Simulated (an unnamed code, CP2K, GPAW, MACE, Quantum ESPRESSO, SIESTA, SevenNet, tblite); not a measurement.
# Which run comes nearest? Random rock-salt alloy of CaS and PbS (64 atoms)

The cell holds 64 atoms: 24 Ca, 32 S and 8 Pb. Cell: a = 11.503 Å, b = 11.503 Å, c = 11.503 Å, α = 90.0°, β = 90.0°, γ = 90.0°. It derives from CaS (rock-salt), repeated 2×2×2. Rock-salt CaS, 2 x 2 x 2 conventional cells, 8 of 32 Ca sites given to Pb at random (x = 0.250), lattice by Vegard's rule (a = 5.752 Å); not relaxed, displaced by a Gaussian of 0.02 Å. Then every atom was moved at random, 0.02 Å r.m.s. a Cartesian component.

Geometry: as in the input.

The reference, a calculation:

* method: Kohn-Sham DFT, PBE, SSSP efficiency 1.3.0 pseudopotentials, plane waves (Quantum ESPRESSO 7.5); sssp-pbe-1.3.0-efficiency, cutoffs 45/360 Ry, Γ point
* r.m.s. force component: 0.2982 eV/Å
* longest force: 1.12 eV/Å
* pressure: 2.061 GPa
* gap (highest filled to lowest empty level): 1.903 eV
* time: 5.4 min on 4 MPI ranks of Arm Neoverse V2, shared host
* CPU time: 22 min

Q: Estimate the differences from the reference of each run.
- SIESTA PBE, DZP, shift 0.01 Ry, mesh 150 Ry (SIESTA 5.4.2; 1 thread)
- GPAW revPBE, LCAO dzp, h 0.2 Å (GPAW 26.7.0; 1 thread)
- SevenNet l3i5 potential (SevenNet l3i5; 1 thread)
- CP2K PBE, DZVP-MOLOPT-SR, 600/20 Ry, diagonalisation (CP2K 2026.2; 2 threads)
- CP2K PBE, TZVP-UZH, 600/50 Ry, diagonalisation (CP2K 2026.2; 4 MPI ranks)
- GPAW PBE, LCAO dzp, h 0.2 Å (GPAW 26.7.0; 1 thread)
- MACE MP-0b2 small potential (MACE MP-0b2 small; 1 thread)
- SIESTA PBE, SZP, shift 0.01 Ry, mesh 300 Ry (SIESTA 5.4.2; 1 thread)
- CP2K PBEsol, PBE potentials, DZVP-MOLOPT-SR, 600/50 Ry, diagonalisation (CP2K 2026.2; 2 threads)
- CP2K PBE, SZV-MOLOPT-SR, 600/50 Ry, diagonalisation (CP2K 2026.2; 1 thread)

Differences are against the plane-wave reference, forces as r.m.s. over components; share is that over the reference's r.m.s. force, slope the least-squares factor from reference forces to these. Total energies of different programs have different zeros and aren't compared.

| run | Δ force, r.m.s. (meV/Å) | share (%) | slope | Δ pressure (GPa) | Δ gap (eV) | cores | CPU time | memory (GiB) |
| --- | --- | --- | --- | --- | --- | --- | --- | --- |
| reference | - | - | - | - | - | 4 | 22 min | 3.5 |
| SIESTA PBE, DZP, shift 0.01 Ry, mesh 150 Ry (coarse) | 124 | 41.6 | 0.932 | 3.92 | 0.214 | 1 | - | - |
| GPAW revPBE, LCAO dzp, h 0.2 Å | 30.0 | 10.1 | 1.060 | - | 0.0647 | 1 | - | - |
| SevenNet l3i5 potential | 48.2 | 16.2 | 1.044 | 0.221 | - | 1 | - | - |
| CP2K PBE, DZVP-MOLOPT-SR, 600/20 Ry, diagonalisation (coarse) | 18.0 | 6.03 | 0.970 | 0.505 | 0.0686 | 2 | - | - |
| CP2K PBE, TZVP-UZH, 600/50 Ry, diagonalisation | 16.7 | 5.59 | 1.051 | 0.595 | 0.0689 | 4 | - | - |
| GPAW PBE, LCAO dzp, h 0.2 Å | 27.3 | 9.15 | 1.048 | - | 0.0106 | 1 | - | - |
| MACE MP-0b2 small potential | 57.9 | 19.4 | 0.864 | -0.158 | - | 1 | - | - |
| SIESTA PBE, SZP, shift 0.01 Ry, mesh 300 Ry (coarse) | 129 | 43.2 | 0.941 | 4.62 | 0.234 | 1 | - | - |
| CP2K PBEsol, PBE potentials, DZVP-MOLOPT-SR, 600/50 Ry, diagonalisation | 11.5 | 3.86 | 1.003 | -1.25 | -0.0379 | 2 | - | - |
| CP2K PBE, SZV-MOLOPT-SR, 600/50 Ry, diagonalisation (coarse) | 397 | 133 | 0.172 | 3.08 | -1.08 | 1 | - | - |

Rows marked coarse were listed beforehand as settings not expected to be converged; some can still land near the reference.

CPU time is summed over cores on a shared host, where runs went side by side, so it is rough. Memory under MPI is the largest rank's times the ranks.

The PBE runs in local orbitals, coarse settings apart, differ by 5.6 % (CP2K PBE, TZVP-UZH, 600/50 Ry, diagonalisation) to 9.2 % (GPAW PBE, LCAO dzp, h 0.2 Å); basis, grid and potentials can all enter. Machine-learned potentials differ by 16 % (SevenNet l3i5 potential) to 19 % (MACE MP-0b2 small potential); they were trained on other programs' data. Rows with another functional or a dispersion term differ by 3.9 % (CP2K PBEsol, PBE potentials, DZVP-MOLOPT-SR, 600/50 Ry, diagonalisation) to 10 % (GPAW revPBE, LCAO dzp, h 0.2 Å), which mixes the change of model with differences of basis and potentials, some of them made for another functional. Runs with settings chosen to be coarse differ by 6.0 % (CP2K PBE, DZVP-MOLOPT-SR, 600/20 Ry, diagonalisation) to 133 % (CP2K PBE, SZV-MOLOPT-SR, 600/50 Ry, diagonalisation), their programs' other errors included. Machine-learned potentials mimic data converged in k, so the reference's own k-point error enters their differences. The electronic-structure runs sample only Γ, in a cell whose shortest periodic width is 12 Å.

[Hosts, paths, dates, database ids (printed as entryN), source tags and the programs' standing remarks are cut or masked in the printed files.]
